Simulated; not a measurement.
# Simulated STM of Hf(0001)-(√3×√3)R30°-Cl, fcc site, part 3 of 4

What would an STM show on Hf(0001)-(√3×√3)R30°-Cl, fcc site at several biases?

Plane-wave DFT, LDA, built-in PAW (the session's first sound run).

So far, work function, upper face (eV): step 2 (relaxing the slab) 4.15; step 3 (band densities for the images) 4.15.

**4. Another functional: hamiltonian.xc = "r2scan"**

This step: plane-wave DFT, r2SCAN, built-in PAW; Tersoff-Hamann images, but for the change named below.

The geometry is kept and the functional is r2SCAN; other changes against the main runs: but for the change named below files and cutoff 420 → 500.

Input file input.yaml:

```yaml
crystal:
  lattice:
    - [5.5425625842, 0.0, 0.0]
    - [2.7712812921, 4.8, 0.0]
    - [0.0, 0.0, 26.7305330047]
  atoms:
    - { symbol: Hf, position: [0.0, 0.3333333333, 0.3179884216] }
    - { symbol: Hf, position: [0.3333333333, 0.6666666667, 0.3179884216] }
    - { symbol: Hf, position: [0.6666666667, 0.0, 0.3179884216] }
    - { symbol: Hf, position: [1.7e-09, 0.0, 0.4126816326] }
    - { symbol: Hf, position: [0.3333333333, 0.3333333317, 0.4126816326] }
    - { symbol: Hf, position: [0.666666665, 0.6666666683, 0.4126816326] }
    - { symbol: Hf, position: [0.0046887648, 0.3286445685, 0.5063673291] }
    - { symbol: Hf, position: [0.3333333333, 0.6713554315, 0.5063673291] }
    - { symbol: Hf, position: [0.6619779018, 0.0, 0.5063673291] }
    - { symbol: Hf, position: [-0.012923705, 0.0, 0.5925842384] }
    - { symbol: Hf, position: [0.3333333333, 0.3462570384, 0.5925842384] }
    - { symbol: Hf, position: [0.6795903717, 0.6537429616, 0.5925842384] }
    - { symbol: Cl, position: [0.3333333333, 1.0, 0.6562550161] }
kpoints:
  mp_grid: { grid: [12, 12, 1] }
hamiltonian:
  xc: r2scan
scf:
  occupations: { method: fermi_dirac, width: 0.05 }
  convergence: { dr2_threshold: 1.0e-09 }
  n_extra_bands: 26
efield:
  axis: 3
  dipole_correction: true
  ramp_position: 0.97
  ramp_width: 0.06
output:
  band_densities: [{ e_range: [-0.5, 0] }, { e_range: [0, 0.5] }]
  write_potential: true
  write_density: true
  volumetric_format: npy
```

Command:

```bash
$ dft run input.yaml --threads 4 --pin off --max-ram 6144MiB --backend cpu --events-out ev --progress --plain --runs-dir out
```

Numbers of over 12 decimals in the logs are rounded to 6 here.

The log of the run:

```text
[...]
Crystal: 13 atoms, lattice volume = 711.147 Å³
Basis set: ecut = 500 eV, 18055 PW (Γ), exchange–correlation on 180×180×800 points (64 copies of the dense FFT grid, shifted against one another)
Bands: 186, of which v1, the nominal top of the filled ones, is band 160 counted from 1 (159 counted from 0)
Symmetry: 6 space group operations
[...]
k-points: 19 of 144 (time reversal used)
[...]
SCF iter   1: F=—  HF=-189877.535030 eV  |F-HF|=—  |Δ(HF+E_count)|=         —  Δρ=9.10e-3  dr2=1.32e1  dr2_τ=2.55e-1  ethr=1.77e-3  p=0.092 e·Å  D=2.35e-2 V/Å  ΔV_dip=-0.63 eV  dr2_dipole=3.22e0  V_vac-E_F(+/−)=4.00/4.63 eV  ⟨swp⟩=6.1  Hψ=12577  notcnv=0  defer=48
[...]
SCF iter  14: F=-189877.375487 eV  HF=-189877.375487 eV  |F-HF|=5.82e-10  |Δ(HF+E_count)|=   2.59e-9  Δρ=2.39e-7  dr2=6.01e-10  dr2_τ=4.17e-11  ethr=1.00e-12  p=0.093 e·Å  D=2.38e-2 V/Å  ΔV_dip=-0.64 eV  dr2_dipole=5.08e-12  V_vac-E_F(+/−)=3.90/4.54 eV  ⟨swp⟩=14.1  Hψ=13013  notcnv=0
SCF 1 converged in 14 iterations: F = -189877.375487 eV  dr2 = 6.01e-10
[...]
WARN: The input density's exchange-correlation potential varies sharply where the density is thin. Do not read a vacuum level from v_tot or v_xc, or from such a field of the output density. On a cell that repeats whose density bears no net charge and no dipole along the vacuum's axis use v_es (v_loc + v_h of the components); under efield.dipole_correction with no amplitude use v_es + v_field, which holds any external [...]
SCF converged after 14 iterations
Free energy (F): -189877.375487 eV
[...]
Internal energy: -189877.236894 eV  (E = F + TS)
E sigma→0 (E₀):  -189877.306191 eV
Entropy (-TS):   -0.138594 eV (-10.661 meV/atom)
Fermi energy:    5.258303 eV
Dipole field:    D = 0.023787 V/Å  (p = 0.093484 e·Å, saw-weighted, corrected)
Work function:   Φ+ = 3.9027 eV   Φ− = 4.5386 eV
[...]
--- Band table (eV; the first three rows and the last of 19) ---
  k-point 0: bands = [... 156 lower, 5.1825, 5.2865, 5.2865, 5.3159, 5.3520, 5.4195, 5.4261, 5.7796, ... 22 higher]
  k-point 1: bands = [... 156 lower, 5.1400, 5.2046, 5.2690, 5.2949, 5.4282, 5.4810, 5.4972, 5.7801, ... 22 higher]
  k-point 2: bands = [... 156 lower, 5.0228, 5.1853, 5.2064, 5.2785, 5.4772, 5.5923, 5.6170, 5.6880, ... 22 higher]
  k-point 18: bands = [... 156 lower, 4.5302, 5.1289, 5.1289, 5.2227, 5.3094, 5.3094, 5.9601, 5.9601, ... 22 higher]
--- Band densities, each state counted as filled ---
  window                                       electrons  max residual (eV)  cut levels
  e_range: [-0.5, 0]                            6.458333             3.0e-6           0
  e_range: [0, 0.5]                             7.222222             3.8e-5           0
```

The job ended after 2.9 min (4 threads of Arm Neoverse V2, shared host; peak memory 5.3 GiB; 11 min of CPU time).

This step gave:

```yaml
energy_at_zero_smearing: -189877.3062 eV
work_function_upper_face: 3.903 eV
work_function_lower_face: 4.539 eV
dipole_along_the_normal: 0.09348 e·Å
decay_constant_at_minus_0p5_v: 1.167 Å⁻¹
decay_constant_at_plus_0p5_v: 1.090 Å⁻¹
step_between_the_vacuum_levels: -0.6358 eV
```

Tip height over the top atom over a1 and a2. Constant current at the density 4.340e-05 e/Å^3, sample bias -0.5 V.

Ten even steps from '0' (1.94 Å) to '9' (2.72 Å):
```
76432223332101356788887
76532122332101246788888
87643111222211346788988
88764200112222356788999
98875310001223456789999
99887532111234556789999
99987654323345567789999
99998776544555667889999
99999887666666777889999
99999888777777788888999
99999988888888888888899
88888888888899999888888
77888888889999999988887
76777778888999999998877
65556667788999999998776
54334456678899999998775
43212334567789999998865
42100123345678999998875
53100112234567889998875
53101122222346788998876
54211222221124678888876
65322233321003567888877
65422233332001357888887
```
Columns: a1 from 0 to 0.978; rows upwards: a2 from 0 to 0.978.

Tip height over the top atom over a1 and a2. Constant current at the density 6.027e-05 e/Å^3, sample bias +0.5 V.

Ten even steps from '_' (1.95 Å) to '@' (2.72 Å):
```
##**==--::::::------::..__..--++**##%%%%%%%%##
####++==::::::::--::::......::==**##%%%%%%%%%%
%%##**++--......::::::::..::--==**##%%%%@@@@%%
%%%%##**==::____....::::::----++**##%%%%@@@@@@
@@%%%%##++==::____....::----==++**##%%@@@@@@@@
@@@@%%%%##++--::....::----==++**####%%@@@@@@@@
@@@@@@%%##**++==--::----==++****##%%%%@@@@@@@@
@@@@@@@@%%####**++====++++****####%%%%@@@@@@@@
@@@@@@@@@@%%####**********########%%%%@@@@@@@@
@@@@@@@@@@%%%%%%############%%%%%%%%%%%%@@@@@@
@@@@@@@@@@@@%%%%%%%%%%%%%%%%%%%%%%%%%%%%%%@@@@
%%%%%%%%%%%%%%%%%%%%%%%%@@@@@@@@@@%%%%%%%%%%%%
####%%%%%%%%%%%%%%%%@@@@@@@@@@@@@@@@%%%%%%%%##
##**##########%%%%%%@@@@@@@@@@@@@@@@@@%%%%####
**++++++****######%%%%@@@@@@@@@@@@@@@@%%####**
++==--====++++****##%%%%@@@@@@@@@@@@@@%%##**++
==--::::::--====++**####%%@@@@@@@@@@@@%%%%**++
==::..____..::--==++++**##%%@@@@@@@@@@%%%%##++
++--..____..::::::--==++**##%%%%@@@@@@%%%%##**
++--::......::::::::::--++**##%%%%@@@@%%%%##**
**==--....::::::::::....--==**##%%%%%%%%%%##**
**++--::::::------::..__..--++**##%%%%%%%%%%##
##**==--::::::----::..____..--++####%%%%%%%%##
```
Columns: a1 from 0 to 0.978; rows upwards: a2 from 0 to 0.978.

The work function comes to 3.90 eV, -0.24 eV from the first level.

**5. Another functional: hamiltonian.xc = "pbe"**

This step: plane-wave DFT, PBE, built-in PAW; Tersoff-Hamann images, but for the change named below.

The geometry is kept and the functional is PBE; other changes against the main runs: but for the change named below files.

input.yaml: that of step 4 with these lines changed.

```diff
@@ -22,3 +22,3 @@
 hamiltonian:
-  xc: r2scan
+  xc: pbe
 scf:
```

The log of the run:

```text
[...]
Crystal: 13 atoms, lattice volume = 711.147 Å³
Basis set: ecut = 420 eV, 13961 PW (Γ)
Bands: 186, of which v1, the nominal top of the filled ones, is band 160 counted from 1 (159 counted from 0)
Symmetry: 6 space group operations
[...]
k-points: 19 of 144 (time reversal used)
[...]
SCF iter   1: F=—  HF=-189733.342134 eV  |F-HF|=—  |Δ(HF+E_count)|=         —  Δρ=7.68e-3  dr2=1.39e1  ethr=1.77e-3  p=0.092 e·Å  D=2.35e-2 V/Å  ΔV_dip=-0.63 eV  dr2_dipole=4.12e0  V_vac-E_F(+/−)=3.91/4.54 eV  ⟨swp⟩=6.3  Hψ=12404  notcnv=0  defer=43
[...]
SCF iter  13: F=-189733.117157 eV  HF=-189733.117157 eV  |F-HF|=5.53e-10  |Δ(HF+E_count)|=  5.82e-11  Δρ=1.03e-7  dr2=9.37e-11  ethr=1.00e-12  p=0.077 e·Å  D=1.95e-2 V/Å  ΔV_dip=-0.52 eV  dr2_dipole=4.81e-14  V_vac-E_F(+/−)=3.89/4.41 eV  ⟨swp⟩=13.2  Hψ=14838  notcnv=0
SCF 1 converged in 13 iterations: F = -189733.117157 eV  dr2 = 9.37e-11
[...]
SCF converged after 13 iterations
Free energy (F): -189733.117157 eV
[...]
Internal energy: -189732.966529 eV  (E = F + TS)
E sigma→0 (E₀):  -189733.041843 eV
Entropy (-TS):   -0.150628 eV (-11.587 meV/atom)
Fermi energy:    5.322321 eV
Dipole field:    D = 0.019545 V/Å  (p = 0.076813 e·Å, saw-weighted, corrected)
Work function:   Φ+ = 3.8871 eV   Φ− = 4.4095 eV
[...]
--- Band table (eV; the first three rows and the last of 19) ---
  k-point 0: bands = [... 156 lower, 5.2804, 5.3899, 5.3899, 5.3985, 5.4688, 5.4934, 5.5135, 5.7629, ... 22 higher]
  k-point 1: bands = [... 156 lower, 5.2039, 5.2942, 5.3505, 5.3860, 5.5119, 5.5661, 5.6055, 5.8377, ... 22 higher]
  k-point 2: bands = [... 156 lower, 5.1061, 5.2486, 5.2767, 5.3323, 5.5466, 5.6773, 5.7197, 5.7662, ... 22 higher]
  k-point 18: bands = [... 156 lower, 4.6753, 5.2334, 5.2334, 5.3175, 5.3937, 5.3937, 5.9270, 5.9389, ... 22 higher]
--- Band densities, each state counted as filled ---
  window                                       electrons  max residual (eV)  cut levels
  e_range: [-0.5, 0]                            6.791667             1.8e-6           0
  e_range: [0, 0.5]                             7.666667             5.5e-5           0
```

Wall time 1.8 min (4 threads); peak memory 4.1 GiB; 7.3 min of CPU time.

This step gave:

- energy at zero smearing: -189733.0418 eV
- work function, upper face: 3.887 eV
- work function, lower face: 4.410 eV
- dipole along the normal: 0.07681 e·Å
- decay constant at -0.5 V: 1.140 Å⁻¹
- decay constant at +0.5 V: 1.066 Å⁻¹
- step between the vacuum levels: -0.5224 eV

Tip height over the top atom over a1 and a2. Constant current at the density 4.987e-05 e/Å^3, sample bias -0.5 V.

Ten even steps from '_' (2.02 Å) to '@' (2.71 Å):
```
##**==::..::::--::::..__..==**##%%%%%%%%
%%##++--::....::::::....::==++##%%%%%%%%
%%%%**++--..____..::::::::==++##%%%%@@@@
@@%%##**==::______..::::--==**##%%@@@@@@
@@@@%%##**==::......::--==++**##%%@@@@@@
@@@@@@%%##**++==----====++**####%%@@@@@@
@@@@@@@@%%##**++++++++++****##%%%%@@@@@@
@@@@@@@@@@%%######****########%%%%@@@@@@
@@@@@@@@@@%%%%%%%%##%%%%%%%%%%%%%%%%@@@@
%%%%@@@@%%%%%%%%%%%%%%%%@@@@%%%%%%%%%%%%
##%%%%%%%%%%%%%%%%@@@@@@@@@@@@@@%%%%%%%%
##****########%%%%@@@@@@@@@@@@@@@@%%####
++++++++++****##%%%%@@@@@@@@@@@@@@%%##**
++==----====++**####%%@@@@@@@@@@@@%%##**
==::......::--==++**##%%@@@@@@@@@@%%##**
==::______..::::--==**##%%@@@@@@@@%%##**
++--..____..::::::::==++##%%%%@@@@%%%%**
++--::....::::::....::==++##%%%%%%%%%%##
**==::..::::--::::..__..==**##%%%%%%%%##
**++--::::::----::..____::++**##%%%%%%##
```
Columns: a1 from 0 to 0.95; rows upwards: a2 from 0 to 0.95.

Tip height over the top atom over a1 and a2. Constant current at the density 6.766e-05 e/Å^3, sample bias +0.5 V.

Values in Å, 12 rows by 16 columns, each cell a mean:
```
2.55 2.46 2.33 2.21 2.17 2.19 2.21 2.19 2.13 2.14 2.26 2.41 2.53 2.59 2.62 2.61
2.61 2.54 2.44 2.30 2.14 2.09 2.13 2.18 2.20 2.23 2.31 2.42 2.53 2.60 2.63 2.64
2.66 2.62 2.55 2.44 2.27 2.14 2.11 2.17 2.26 2.32 2.39 2.47 2.55 2.61 2.65 2.67
2.69 2.67 2.63 2.57 2.47 2.39 2.33 2.32 2.37 2.42 2.47 2.52 2.58 2.62 2.66 2.68
2.68 2.68 2.66 2.63 2.58 2.53 2.49 2.48 2.50 2.52 2.55 2.57 2.59 2.62 2.64 2.66
2.63 2.64 2.64 2.63 2.62 2.60 2.59 2.59 2.60 2.61 2.62 2.62 2.61 2.61 2.61 2.62
2.53 2.54 2.55 2.57 2.58 2.59 2.61 2.63 2.65 2.67 2.67 2.67 2.64 2.61 2.57 2.55
2.42 2.39 2.40 2.44 2.48 2.52 2.56 2.60 2.64 2.67 2.69 2.69 2.66 2.62 2.56 2.49
2.34 2.23 2.19 2.24 2.32 2.38 2.45 2.51 2.58 2.63 2.67 2.68 2.67 2.63 2.57 2.48
2.35 2.19 2.08 2.09 2.17 2.22 2.26 2.33 2.43 2.52 2.59 2.64 2.65 2.64 2.59 2.50
2.41 2.27 2.16 2.14 2.19 2.20 2.19 2.16 2.23 2.35 2.47 2.56 2.62 2.62 2.60 2.54
2.48 2.36 2.25 2.19 2.22 2.24 2.21 2.14 2.07 2.17 2.34 2.47 2.57 2.60 2.60 2.57
```
Columns: a1 from 0 to 0.95; rows upwards: a2 from 0 to 0.95.

The work function comes to 3.89 eV, -0.26 eV from the first level.

**6. A changed input**

This step: plane-wave DFT, LDA, built-in PAW; Tersoff-Hamann images.

A run with a changed input: it repeats the earlier run that gave the images with kpoints.mp_grid.grid from [12, 12, 1] to [3, 3, 1]; its output block differs too.

input.yaml: that of step 5 with these lines changed.

```diff
@@ -20,5 +20,5 @@
 kpoints:
-  mp_grid: { grid: [12, 12, 1] }
+  mp_grid: { grid: [3, 3, 1] }
 hamiltonian:
-  xc: pbe
+  xc: lda
 scf:
```

The log of the run:

```text
[...]
Crystal: 13 atoms, lattice volume = 711.147 Å³
Basis set: ecut = 420 eV, 13961 PW (Γ)
Bands: 186, of which v1, the nominal top of the filled ones, is band 160 counted from 1 (159 counted from 0)
Symmetry: 6 space group operations
[...]
k-points: 3 of 9 (time reversal used)
[...]
SCF iter   1: F=—  HF=-186763.198707 eV  |F-HF|=—  |Δ(HF+E_count)|=         —  Δρ=9.50e-3  dr2=2.32e1  ethr=1.77e-3  p=0.092 e·Å  D=2.35e-2 V/Å  ΔV_dip=-0.63 eV  dr2_dipole=8.34e0  V_vac-E_F(+/−)=4.21/4.84 eV  ⟨swp⟩=6.3  Hψ=2006  notcnv=0  defer=4
[...]
SCF iter  13: F=-186762.855052 eV  HF=-186762.855052 eV  |F-HF|=2.62e-10  |Δ(HF+E_count)|=  5.53e-10  Δρ=1.71e-7  dr2=3.30e-10  ethr=1.00e-12  p=0.063 e·Å  D=1.60e-2 V/Å  ΔV_dip=-0.43 eV  dr2_dipole=1.01e-12  V_vac-E_F(+/−)=4.14/4.56 eV  ⟨swp⟩=13.0  Hψ=2528  notcnv=0
SCF 1 converged in 13 iterations: F = -186762.855052 eV  dr2 = 3.30e-10
[...]
SCF converged after 13 iterations
Free energy (F): -186762.855052 eV
[...]
Internal energy: -186762.667072 eV  (E = F + TS)
E sigma→0 (E₀):  -186762.761062 eV
Entropy (-TS):   -0.187980 eV (-14.460 meV/atom)
Fermi energy:    5.078585 eV
Dipole field:    D = 0.016017 V/Å  (p = 0.062946 e·Å, saw-weighted, corrected)
Work function:   Φ+ = 4.1355 eV   Φ− = 4.5636 eV
[...]
--- Band table (eV) ---
  k-point 0: bands = [... 156 lower, 5.0079, 5.1199, 5.1199, 5.1328, 5.1853, 5.1927, 5.2463, 5.4396, ... 22 higher]
  k-point 1: bands = [... 156 lower, 4.5455, 4.7063, 4.7660, 5.1040, 5.1474, 5.2646, 5.3127, 5.4108, ... 22 higher]
  k-point 2: bands = [... 156 lower, 4.4212, 4.9711, 4.9711, 5.0390, 5.1200, 5.1200, 5.5876, 5.6123, ... 22 higher]
--- Band densities, each state counted as filled ---
  window                                       electrons  max residual (eV)  cut levels
  e_range: [-0.5, 0]                            4.666667             2.0e-6           0
  e_range: [0, 0.5]                             9.333333             2.1e-5           0
```

Elapsed: 16 s, on 4 threads; peak memory 1.9 GiB; 62 s of CPU time.

```
                                      quantity  this run  earlier run  difference
                work function, upper face (eV)     4.135        4.148      -0.012
                work function, lower face (eV)     4.564        4.583      -0.019
                 dipole along the normal (e·Å)   0.06295      0.06404     -0.0011
                decay constant at -0.5 V (Å⁻¹)     1.229        1.179       0.050
corrugation at -0.5 V, setpoint from 2.5 Å (Å)    0.3656       0.6377       -0.27
                decay constant at +0.5 V (Å⁻¹)     1.115        1.109      0.0056
corrugation at +0.5 V, setpoint from 2.5 Å (Å)    0.7651       0.5949        0.17
```

What moves beyond 0.01 in its unit (for the dipole 0.5 % and 5e-5 e·Å, for corrugations under 0.1 Å a tenth of their size): corrugation at -0.5 V, setpoint from 2.5 Å (-0.272 Å), corrugation at +0.5 V, setpoint from 2.5 Å (+0.17 Å), decay constant at -0.5 V (+0.0499 Å⁻¹), dipole along the normal (-0.00109 e·Å) and work function, lower face (-0.0195 eV), among others.

The change shows in the results, which are not taken further.

(Part 3 of 4 ends here.)

[Logs are printed without paths, hosts, clocks, repeated set-up lines and the standing remarks that a program may print on its own settings, such as how far it seeks lower states.]

[Hosts, paths, dates, database ids (printed as entryN), source tags and the programs' standing remarks are cut or masked in the printed files.]
